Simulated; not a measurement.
Computed results, one entry a study.

**Convergence of a linear-scaling basis for wurtzite SiC, size series (72 atoms)**

The cell holds 72 atoms: 36 Si and 36 C. Its edges and angles: a = 9.228 Å, b = 9.228 Å, c = 10.096 Å, α = 90.0°, β = 90.0°, γ = 120.0°. It derives from SiC (wurtzite), repeated 3×3×2. wurtzite SiC (a = 3.076 A, c = 5.048 A), 3 x 3 x 2 conventional cells; every coordinate displaced by a Gaussian of 0.08 A.

| Property | Result |
| --- | --- |
| method | Kohn-Sham DFT, PBE, PAW (set soft_2), plane waves (and 3 further levels or steps) |
| program | unnamed code |
| settings of one run | cutoff 420 eV, 1×1×1 k-mesh, fixed occupations, threads 4, repeats 1×1×1 |
| cost | 11 runs, 7.8 min in all on 4 threads of Arm Neoverse V2, shared host (the runs of this entry) |
| notes | One k-point samples the zone, so gaps and level spacings can miss the band edges. The geometry was built by rule, was displaced at random and isn’t relaxed at this level: its force components are 2.6 eV/Å r.m.s. |
| free energy per atom | -443.1744 eV/atom |
| density | 3.219 g/cm³ |
| pressure | 11.33 GPa |
| r.m.s. force component | 2.613 eV/Å |
| spacing of highest filled and lowest empty level | 1.337 eV |
| wall time of the 11 DFT runs | 7.8 min |

Against plane waves at 750 eV, the forces differ by 0.24 meV/Å (0.0094 %) with support functions medium, and by 0.048 meV/Å in the closest run (support functions high). At 72 atoms the fastest of the runs at a preset level, support functions low, takes 7.0 times the time of plane waves, in 9 SCF cycles against 8.

[Hosts, paths, dates, database ids (printed as entryN), source tags and the programs' standing remarks are cut or masked in the printed files.]
